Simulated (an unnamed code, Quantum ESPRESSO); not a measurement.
# Al2O3(0001), one Al layer on each face: the 4πα/A, ions held at a withheld member of a series

How the rows were computed: Quantum ESPRESSO 7.5, PBE, GBRV ultrasoft. Free-standing symmetric slabs with 16 Å of vacuum in the starting cell; all atoms relax without a field to tight forces. A sawtooth field of 0.1 V/Å with dipole correction is then applied with the ions held (f1) and with the ions free (r1). Fixed occupations. The slabs take the lattice constants of the bulk relaxed by the same program. The series steps the number of units.

| number of units | 4πα/A, ions held (Å) |
| --- | --- |
| 2 units | 3.929 |
| 3 units | 5.003 |
| 4 units | 6.639 |
| 5 units | 8.185 |

One more run was made and is withheld. What is the 4πα/A, ions held at 6 units?

**Fit.** The rows at 4 units and 5 units give a slope of (8.185 − (6.639))/(5 − (4)) = 1.546, so a straight line gives 9.731 Å. A parabola through these and the row at 3 units gives 9.641 Å.

What the calculation gave: 9.690 Å. The line misses by +0.041 and the parabola by −0.049 Å. Both misses are under 5 % of the step from the nearer row.

Caveats: Surface layers answer otherwise than the interior, so permittivities come from the slope against thickness; semilocal gaps overscreen; 1×1 cells forbid distortions that need a larger cell.

Wall times in the study that this comes from, which may hold more runs than are used here (PBE, Al2O3, 10 to 30 atoms), all on 8 MPI ranks of Arm Neoverse N1, shared host:

| program | run | k-mesh | cutoff | runs | wall time |
| --- | --- | --- | --- | --- | --- |
| Quantum ESPRESSO's pw.x | relaxation of atoms | 6×6×1 | 40 Ry | 10 | 4.2 to 30 min each |
| Quantum ESPRESSO's pw.x | SCF | 6×6×1 | 40 Ry | 10 | 40 s to 3.8 min each |
| Quantum ESPRESSO's pp.x | post-processing | – | – | 15 | 1.2 to 2 s each |

Each time is that of one step. Some steps read the files of earlier runs, which need not all be listed here.
